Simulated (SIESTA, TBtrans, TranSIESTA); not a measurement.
# Transport through 3 Ge atoms in a Mo chain (relaxed at zero bias, lead layers held), part 2 of 6

Wanted: T(E) and the current-voltage curve of 3 Ge atoms in a Mo chain (relaxed at zero bias, lead layers held). The current runs along the third cell vector; the first and last atoms are layers of the leads.

SIESTA 5.4.2, TranSIESTA 5.4.2 and TBtrans 5.4.2; PBE, numerical atomic orbitals (SZP), PseudoDojo norm-conserving files converted to PSML; Green functions with half-infinite leads (the session's first sound run).

So far. Step 2 (Relaxing the channel): The path lists 8 of the run's 9 geometries; the energy of the last one is missing from the table. From the first geometry to the last the energy changes by -1.63 eV. Step 3 (Bulk run of the lead): SIESTA lists orbital radii in bohr. The longest on the lead's atoms, 7.78 bohr, is 4.12 Å, so two such orbitals overlap up to 8.23 Å; the nearest atoms of layers two apart are 11.25 Å apart.

## 4. The junction at zero bias

This step: PBE, numerical atomic orbitals (SZP), PseudoDojo norm-conserving files converted to PSML; open system by non-equilibrium Green functions (TranSIESTA 5.4.2).

System of this step: 3 Ge atoms in a Mo chain as built, then relaxed. The cell holds 15 atoms: 12 Mo and 3 Ge. Its edges and angles: a = 9.000 Å, b = 9.000 Å, c = 34.023 Å, α = 90.0°, β = 90.0°, γ = 90.0°. Regions: left electrode layer, 4 atoms (4 Mo); scattering region, 7 atoms (4 Mo and 3 Ge); right electrode layer, 4 atoms (4 Mo). Vacuum lies along a and b. The structure's axis is c.

Now the junction itself. A periodic cycle gives a start, then the density is found from Green functions with open boundaries, summed on a complex contour that starts below the deepest valence shell.

DEV.fdf

```
SystemLabel DEV
NumberOfAtoms 15
NumberOfSpecies 2
%block ChemicalSpeciesLabel
  1 42 Mo
  2 32 Ge
%endblock ChemicalSpeciesLabel
LatticeConstant 1.0 Ang
%block LatticeVectors
  9.000000 0.000000 0.000000
  0.000000 9.000000 0.000000
  0.000000 0.000000 34.023000
%endblock LatticeVectors
AtomicCoordinatesFormat Ang
%block AtomicCoordinatesAndAtomicSpecies
  4.500000 4.500000 1.125000 1
  4.500000 4.500000 3.375000 1
  4.500000 4.500000 5.625000 1
  4.500000 4.500000 7.875000 1
  4.500000 4.500000 10.345305 1
  4.500000 4.500000 12.333654 1
  4.500000 4.500000 14.793521 2
  4.500000 4.500000 17.011525 2
  4.500000 4.500000 19.229517 2
  4.500000 4.500000 21.689342 1
  4.500000 4.500000 23.677713 1
  4.500000 4.500000 26.148000 1
  4.500000 4.500000 28.398000 1
  4.500000 4.500000 30.648000 1
  4.500000 4.500000 32.898000 1
%endblock AtomicCoordinatesAndAtomicSpecies
XC.Functional GGA
XC.Authors PBE
PAO.BasisSize SZP
PAO.EnergyShift 0.01 Ry
PAO.SplitNorm 0.15
Mesh.Cutoff 300 Ry
ElectronicTemperature 300 K
Spin non-polarized
MaxSCFIterations 200
SCF.MustConverge true
SCF.DM.Tolerance 0.002
SCF.H.Tolerance 0.03 eV
TS.SCF.DM.Tolerance 0.0001
TS.SCF.H.Tolerance 2.205e-04 Ry
SCF.Mixer.Method Pulay
SCF.Mixer.Weight 0.1
SCF.Mixer.History 10
WriteMullikenPop 1
%block kgrid.MonkhorstPack
  1 0 0 0.0
  0 1 0 0.0
  0 0 5 0.0
%endblock kgrid.MonkhorstPack
%block TS.Elecs
  Left
  Right
%endblock TS.Elecs
%block TS.Elec.Left
  HS ELEC.TSHS
  DM-init bulk
  chemical-potential Left
  semi-inf-direction -A3
  electrode-position 1
  bulk true
  Eta 0.0001 eV
  Out-of-core true
  tbt.Out-of-core false
%endblock TS.Elec.Left
%block TS.Elec.Right
  HS ELEC.TSHS
  DM-init bulk
  chemical-potential Right
  semi-inf-direction +A3
  electrode-position end -1
  bulk true
  Eta 0.0001 eV
  Out-of-core true
  tbt.Out-of-core false
%endblock TS.Elec.Right
%block TS.ChemPots
  Left
  Right
%endblock TS.ChemPots
%block TS.ChemPot.Left
  mu V/2
  contour.eq
    begin
      C-Left
      T-Left
    end
%endblock TS.ChemPot.Left
%block TS.Contour.C-Left
  part circle
  from -80.0 eV + V/2 to -10 kT + V/2
  points 40
  method g-legendre
%endblock TS.Contour.C-Left
%block TS.Contour.T-Left
  part tail
  from prev to inf
  points 10
  method g-fermi
%endblock TS.Contour.T-Left
%block TS.ChemPot.Right
  mu -V/2
  contour.eq
    begin
      C-Right
      T-Right
    end
%endblock TS.ChemPot.Right
%block TS.Contour.C-Right
  part circle
  from -80.0 eV - V/2 to -10 kT - V/2
  points 40
  method g-legendre
%endblock TS.Contour.C-Right
%block TS.Contour.T-Right
  part tail
  from prev to inf
  points 10
  method g-fermi
%endblock TS.Contour.T-Right
TS.Elecs.Neglect.Principal true
TS.Contours.Eq.Pole 2.5 eV
%block TS.Contours.nEq
  neq
%endblock TS.Contours.nEq
%block TS.Contour.nEq.neq
  part line
  from -|V|/2 - 5 kT to |V|/2 + 5 kT
  delta 0.02 eV
  method mid-rule
%endblock TS.Contour.nEq.neq
SaveElectrostaticPotential true
DM.UseSaveDM true
SolutionMethod transiesta
TS.Voltage 0 eV
TS.SCF.dQ.Converge false
TS.Contours.nEq.Eta 0.005 eV
```

Launch:

```bash
> OMP_NUM_THREADS=1 mpirun -n 4 siesta DEV.fdf > main.scf0.out
```

The log of the run:

```text
[set-up: chosen lines alone; mixer, timer, moment and ruler lines and repeats of a warning are left out throughout]
                           *  WELCOME TO SIESTA  *
reinit: Reading from file DEV.fdf
reinit: System Label: DEV
Semicore shell(s) with  8 electrons included in the valence for Mo
Semicore shell(s) with 10 electrons included in the valence for Ge
# WARNING: This information might be incomplete!
siesta: System type = chain
initatomlists: Number of atoms, orbitals, and projectors:     15   198   270
redata: Spin configuration                          = none
redata: Mesh Cutoff                                 =   300.0000 Ry
redata: Max. number of SCF Iter                     =      200
Total number of electrons:   210.000000
siesta: k-grid: Number of k-points = 3
ts: Voltage                                         =    0.0000 Volts
ts: Electronic temperature                          =  300.000000 K
ts: Solution method                                 =    BTD
ts:           >> Electrodes <<
ts: >> Left
ts:   Semi-infinite direction for electrode         = negative wrt. E3
ts:   Chemical shift                                =    0.000000 eV
ts:   Electronic temperature                        =  300.000000 K
ts:   Bulk H, S in electrode region                 =    T
ts: >> Right
ts:   Semi-infinite direction for electrode         = positive wrt. E3
ts:   Chemical shift                                =    0.000000 eV
ts:   Electronic temperature                        =  300.000000 K
ts:   Bulk H, S in electrode region                 =    T
ts:            >> Residual contour <<
ts:    Number of poles                              =   16
ts:          >> Equilibrium contour <<
 Left principal cell is perfect!
 Right principal cell is perfect!
Attempting to read DM, EDM from TSDE file... Failed...
Attempting to read DM from file... Failed...
transiesta: Initialization run using siesta
InitMesh: MESH = 96 x 96 x 360 = 3317760
InitMesh: Mesh cutoff (required, used) =   300.000   309.430 Ry
[...]
iscf     Eharris(eV)        E_KS(eV)     FreeEng(eV)     dDmax    Ef(eV) dHmax(eV)
   scf:    1   -29919.425983   -30085.738789   -30085.796341  0.864811 -1.994542 36.740710
   scf:    2   -27342.026257   -29324.244859   -29324.318269  0.909691 -1.627785154.570721
   scf:    3   -29988.369394   -30123.887713   -30123.940183  0.945062 -2.577827 15.877904
   scf:    4   -30051.802491   -30131.628540   -30131.686389  0.638661 -2.526318 25.479425
   scf:    5   -30075.158239   -30119.619533   -30119.707476  0.390873 -2.847291 32.966233
   scf:    6   -30148.098052   -30137.038390   -30137.136024  0.228094 -2.957322 24.971168
   scf:    7   -30079.775740   -30135.549872   -30135.610665  0.545557 -3.772365 19.369518
   scf:    8   -30106.597760   -30145.486339   -30145.579433  0.531922 -3.867501 16.883494
   scf:    9   -30140.562933   -30143.874402   -30143.953192  0.109779 -3.936931 18.026295
   scf:   10   -30146.891254   -30145.578793   -30145.658624  0.070504 -3.982834 16.870657
   scf:   11   -30077.802816   -30137.368538   -30137.412318  0.478863 -4.126653 22.621156
   scf:   12   -30147.986583   -30154.420537   -30154.529540  0.357630 -4.063181  4.130404
[... 163 further cycles ...]
ts-scf:  153   -36880.999256   -36881.301710   -36881.301710  0.004870 -4.017574  0.273630
ts-q:         D        E1        C1        E2        C2         dQ
ts-q:   100.666    55.163    -1.057    55.163    -1.064 -0.292E+00
ts-scf:  154   -36881.477098   -36881.389295   -36881.389295  0.003611 -4.017574  0.191893
ts-q:   100.675    55.163    -1.062    55.163    -1.068 -0.293E+00
ts-scf:  155   -36881.127556   -36881.258634   -36881.258634  0.002029 -4.017574  0.181849
ts-q:   100.673    55.163    -1.063    55.163    -1.066 -0.293E+00
ts-scf:  156   -36881.328606   -36881.293629   -36881.293629  0.000546 -4.017574  0.157158
ts-q:   100.686    55.163    -1.065    55.163    -1.062 -0.278E+00
ts-scf:  157   -36881.704149   -36881.497046   -36881.497046  0.002052 -4.017574  0.041518
ts-q:   100.686    55.163    -1.065    55.163    -1.061 -0.277E+00
ts-scf:  158   -36881.628915   -36881.562776   -36881.562776  0.001022 -4.017574  0.025972
ts-q:   100.678    55.163    -1.063    55.163    -1.062 -0.284E+00
ts-scf:  159   -36881.295156   -36881.430091   -36881.430091  0.001405 -4.017574  0.033205
ts-q:   100.678    55.163    -1.063    55.163    -1.062 -0.284E+00
ts-scf:  160   -36881.424232   -36881.427138   -36881.427138  0.000331 -4.017574  0.026580
ts-q:   100.682    55.163    -1.064    55.163    -1.063 -0.282E+00
ts-scf:  161   -36881.455358   -36881.440984   -36881.440984  0.001206 -4.017574  0.009449
ts-q:   100.684    55.163    -1.064    55.163    -1.064 -0.282E+00
ts-scf:  162   -36881.432302   -36881.436565   -36881.436565  0.000481 -4.017574  0.004496
ts-q:   100.685    55.163    -1.064    55.163    -1.064 -0.281E+00
ts-scf:  163   -36881.456452   -36881.446440   -36881.446440  0.000156 -4.017574  0.000841
ts-q:   100.685    55.163    -1.064    55.163    -1.064 -0.281E+00
ts-scf:  164   -36881.452149   -36881.449286   -36881.449286  0.000042 -4.017574  0.001075
SCF Convergence by DM+H criterion
max |DM_out - DM_in|         :     0.0000421410
max |H_out - H_in|      (eV) :     0.0010747566
     Q(TS) - Q(dev)          :    -0.2810596399
SCF cycle converged after 164 iterations
[...]
siesta: E_KS(eV) =           -30129.8705
[...]
Max   24.891443    constrained
[...]
Max   24.891443    constrained
[...]
transiesta: Charge distribution, target =    210.00000
Total charge                  [Q]  :    209.71894
Device                        [D]  :    100.68466
Left                          [E1] :    55.16263
Left                 / device [C1] :    -1.06422
Right                         [E2] :    55.16263
Right                / device [C2] :    -1.06414
Other                         [O]  :      0.83737
Excess charge                [dQ]  : -2.81060E-01
[...]
siesta: Final energy (eV):
siesta:  Band Struct. =   -5771.402351
siesta:       Kinetic =   12949.347961
siesta:       Hartree =   23492.882453
siesta:         Edftu =       0.000000
siesta:       Eso     =       0.000000
siesta:    Ext. field =       0.000000
siesta:         Exch. =   -4796.847148
siesta:         Corr. =    -332.249983
siesta:     Bulk bias =       0.000000
siesta:   Exch.-corr. =   -5129.097130
siesta:  Ion-electron =  -61054.611482
siesta:       Ion-ion =    -388.392296
siesta:       Ekinion =       0.000000
siesta: D3 dispersion =       0.000000
siesta:         Total =  -30129.870496
ts:         E-dN  =       0.000000
ts:     Band Stru =   -2567.962906
ts:       Kinetic =    8037.540857
ts:      Ion-elec =  -62894.383169
ts:         Total =  -36881.449286
siesta:         Fermi =      -4.017574
siesta: Atomic forces (eV/Ang):
siesta:      1    0.000000   -0.000000    0.015402
siesta:      2    0.000000   -0.000000   -0.021445
siesta:      3    0.000000    0.000000   -4.646568
siesta:      4   -0.000000    0.000000  -23.690214
siesta:      5   -0.000000   -0.000000   24.890999
siesta:      6    0.000000    0.000000    3.294964
siesta:      7    0.000000   -0.000000   -1.831426
siesta:      8    0.000000   -0.000000    0.000007
siesta:      9   -0.000000   -0.000000    1.831195
siesta:     10   -0.000000   -0.000000   -3.293107
siesta:     11    0.000000   -0.000000  -24.891443
siesta:     12    0.000000   -0.000000   23.689491
siesta:     13   -0.000000   -0.000000    4.646440
siesta:     14    0.000000    0.000000    0.021423
siesta:     15   -0.000000   -0.000000   -0.015416
siesta: ----------------------------------------
siesta:    Tot    0.000000   -0.000000    0.000303
[...]
WARNING: BASIS_ENTHALPY and BASIS_HARRIS_ENTHALPY files are deprecated. They will be removed in future releases.
[...]
Mulliken Atomic Populations:
Atom #   charge [q] valence [e]  Species
     1    -0.000000   14.000000  Mo
     2     0.000148   13.999852  Mo
     3     0.106992   13.893008  Mo
     4     0.843653   13.156347  Mo
     5    -0.981051   14.981051  Mo
     6     0.257197   13.742803  Mo
     7    -0.067433   14.067433  Ge
     8    -0.037954   14.037954  Ge
     9    -0.067429   14.067429  Ge
    10     0.257149   13.742851  Mo
    11    -0.980967   14.980967  Mo
    12     0.843620   13.156380  Mo
    13     0.106986   13.893014  Mo
    14     0.000148   13.999852  Mo
    15     0.000000   14.000000  Mo
--------------------
 Total     0.281060
[...]
dhscf: Vacuum level (max, mean) =    0.607391   -0.086480 eV
[...]
Job completed
Job completed
```

Elapsed: 2.5 min, on 4 MPI ranks of Arm Neoverse V1, shared host; peak memory 1.2 GiB.

This step gave:

- orbitals: 198
- excess charge of the open region: -0.281 e

The open region is not held to a fixed charge; it ends 0.28 electron under neutrality, which is much: levels can be shifted. The largest force on an atom between the electrode layers and over 3 Å from them is 3.3 eV/Å.

## 5. Transmission at zero bias

This step: PBE, numerical atomic orbitals (SZP), PseudoDojo norm-conserving files converted to PSML; open system by non-equilibrium Green functions (TBtrans 5.4.2).

T(E) comes from the Green function of the saved Hamiltonian with both leads attached, energy by energy.

TBT.fdf

```
TS.Voltage 0 eV
%block TBT.k
  1 0 0 0.0
  0 1 0 0.0
  0 0 1 0.0
%endblock TBT.k
%block TBT.Contour.line
  from -2.0125 eV to 2.0125 eV
  delta 0.025 eV
  method mid-rule
%endblock TBT.Contour.line
TBT.T.Bulk true
TBT.DOS.Gf true
TBT.T.Eig 3
TBT.Elecs.Eta 0.0001 eV
TBT.DOS.A true
TBT.Current.Orb true
%include DEV.fdf
```

Launch:

```bash
> OMP_NUM_THREADS=1 mpirun -n 4 tbtrans TBT.fdf > main.tbt0.out
```

The log of the run:

```text
[set-up: chosen lines alone; mixer, timer, moment and ruler lines and repeats of a warning are left out throughout]
                           *  WELCOME TO TBtrans  *
reinit: Reading from file TBT.fdf
reinit: System Label: DEV
tbt: Number of transport k-points = 1
tbt: Electronic temperature (reference)             =  300.0000 K
tbt: No applied bias
tbt:           >> Electrodes <<
tbt: >> Left
tbt:   Chemical shift                               =    0.000000 eV
tbt:   Electronic temperature                       =  300.000000 K
tbt:   Electrode self-energy imaginary Eta          =  0.1000E-03 eV
tbt: >> Right
tbt:   Chemical shift                               =    0.000000 eV
tbt:   Electronic temperature                       =  300.000000 K
tbt:   Electrode self-energy imaginary Eta          =  0.1000E-03 eV
ts:              >> TBtrans contour <<
 Left principal cell is perfect!
 Right principal cell is perfect!
Region (7): [A]-device
  [ 5 -- 11 ]
  [ 1 -- 4 ]
  [ 5 -- 7 ]
  [ 12 -- 15 ]
  [ 9 -- 11 ]
Region (3): [TRI] device region
tbt: [memory] sum of electrode and sparse: 764.102 kB
tbt: Estimated file size of DEV.TBT.nc: 4.066 MB
[...]
Currents (ensure entire Fermi function window):
Left -> Right, V [V] / I [A]:  0.00000     V /  0.00000     A
Left -> Right, V [V] / P [W]:  0.00000     V /  0.00000     W
```

Elapsed: 1.4 s, on 4 MPI ranks; peak memory 0.2 GiB.

This step gave:

```yaml
transmission_at_the_fermi_level: 2.005
open_channels_of_the_lead: 5.997
conductance: 1.981 G₀
thermopower: -8.486 μV/K
```

One spin. The transmission by energy, zero at the Fermi level:

```tsv
energy (eV)	transmission
-2.000	0.0223
-1.900	0.0386
-1.800	0.0585
-1.700	0.0856
-1.600	0.128
-1.500	0.191
-1.400	0.301
-1.300	0.839
-1.200	2.07
-1.100	1.25
-1.000	0.739
-0.900	0.560
-0.800	0.500
-0.700	0.500
-0.600	0.543
-0.500	0.630
-0.400	0.775
-0.300	0.994
-0.200	1.30
-0.100	1.68
0.000	2.00
0.100	2.13
0.200	2.02
0.300	1.81
0.400	1.64
0.500	1.57
0.600	1.62
0.700	1.70
0.800	1.61
0.900	1.38
1.000	1.18
1.100	1.05
1.200	0.998
1.300	1.02
1.400	1.12
1.500	1.26
1.600	1.38
1.700	1.61
1.800	2.89
1.900	1.10
2.000	0.862
```

Mulliken DOS an atom, one spin over height of the atomic layer and energy from the Fermi level.

Ten even steps from '0' (0.03 states/eV) to '9' (2.63 states/eV), each cell a mean:
```
3301033
4525254
2201022
2200022
2200022
3300033
7600067
8910198
4610164
2320232
1220221
1220221
1210121
1100011
1100011
1000001
1012101
1059501
0012100
0000000
0000000
0000000
```
Columns: height of the atomic layer (Å) from 10.3 to 23.7 (not evenly spaced); rows upwards: energy from the Fermi level (eV) from -2 to 2.

One spin. Table of open channels of the lead by energy, zero at the Fermi level:

energy (eV), open channels of the lead and a bar from the least value:
```
   -2.000       3.00 
   -1.900       3.00 
   -1.800       3.00 
   -1.700       3.00 
   -1.600       3.00 
   -1.500       4.00 ##########
   -1.400       4.00 ##########
   -1.300       4.00 ##########
   -1.200       4.00 ##########
   -1.100       4.00 ##########
   -1.000       4.00 ##########
   -0.900       4.00 ##########
   -0.800       4.00 ##########
   -0.700       5.99 ##############################
   -0.600       6.00 ##############################
   -0.500       6.00 ##############################
   -0.400       6.00 ##############################
   -0.300       6.00 ##############################
   -0.200       6.00 ##############################
   -0.100       6.00 ##############################
    0.000       6.00 ##############################
    0.100       6.00 ##############################
    0.200       6.00 ##############################
    0.300       6.00 ##############################
    0.400       6.00 ##############################
    0.500       6.00 ##############################
    0.600       6.00 ##############################
    0.700       6.00 ##############################
    0.800       6.00 ##############################
    0.900       6.00 ##############################
    1.000       6.00 ##############################
    1.100       6.00 ##############################
    1.200       6.00 ##############################
    1.300       5.99 ##############################
    1.400       4.00 ##########
    1.500       4.00 ##########
    1.600       4.00 ##########
    1.700       4.00 ##########
    1.800       4.00 ##########
    1.900       4.00 ##########
    2.000       4.00 ##########
```

The density of states, device has structure finer than the step of the table below, so its rows give means over 0.1 eV, whole bins alone (the curve runs from -2 to 2 eV). Peaks (eV: height): -1.25: 15.0, 0.68: 11.7, 1.80: 14.2.

One spin; device region. The density of states, device by energy, zero at the Fermi level; means over each step:

```tsv
energy (eV)	density of states, device (states/eV)
-1.9	0.747
-1.8	0.827
-1.7	0.961
-1.6	1.19
-1.5	1.65
-1.4	2.49
-1.3	5.94
-1.2	8.51
-1.1	4.29
-1.0	2.46
-0.9	1.92
-0.8	1.77
-0.7	1.96
-0.6	2.09
-0.5	2.24
-0.4	2.46
-0.3	2.76
-0.2	3.16
-0.1	3.62
0.0	4.02
0.1	4.28
0.2	4.48
0.3	4.88
0.4	5.85
0.5	7.84
0.6	10.6
0.7	11.3
0.8	8.62
0.9	5.97
1.0	4.39
1.1	3.54
1.2	3.11
1.3	2.93
1.4	2.94
1.5	3.26
1.6	3.70
1.7	5.25
1.8	11.9
1.9	5.49
```

Eigenchannel transmission against energy, zero at the Fermi level:

```tsv
energy (eV)	channel 1	channel 2	channel 3
-2.000	0.0203	0.00102	0.00102
-1.800	0.0516	0.00343	0.00343
-1.600	0.0996	0.0144	0.0144
-1.400	0.101	0.100	0.100
-1.200	0.998	0.998	0.0765
-1.000	0.338	0.338	0.0627
-0.800	0.222	0.222	0.0565
-0.600	0.243	0.243	0.0561
-0.400	0.357	0.357	0.0617
-0.200	0.613	0.613	0.0758
0.000	0.950	0.950	0.106
0.200	0.924	0.924	0.172
0.400	0.648	0.648	0.340
0.600	0.745	0.440	0.440
0.800	0.982	0.312	0.312
1.000	0.718	0.231	0.231
1.200	0.640	0.179	0.179
1.400	0.813	0.155	0.155
1.600	0.999	0.190	0.190
1.800	0.985	0.985	0.919
2.000	0.840	0.0105	0.0105
```

The conductance is 1.98 G0. The largest eigenchannels at the Fermi level pass 0.95, 0.95 and 0.11. By hand: With G0 = 2e²/h = 77.48 µS, G = 1.98 × 77.48 µS = 153 µS, a resistance of 6.51 kΩ. Mott's formula S = −(π²k²T/3e) d ln T/dE has the factor 7.33 µV/K × eV at 300 K; T(−0.05 eV) = 1.857 and T(+0.05 eV) = 2.099 give a slope of 1.23 per eV and S ≈ -9.00 µV/K, against -8.49 from the full integral. The shot noise follows from the channels: F = ΣT(1 − T)/ΣT = 0.190 / 2.00 = 0.095.

(Continued in part 3 of 6.)

[Logs are printed without paths, hosts, clocks, repeated set-up lines and the standing remarks that a program may print on its own settings, such as how far it seeks lower states.]

[Hosts, paths, dates, database ids (printed as entryN), source tags and the programs' standing remarks are cut or masked in the printed files.]

[The hand estimate by Mott's formula is printed only where it lies within 25 % of the full integral.]
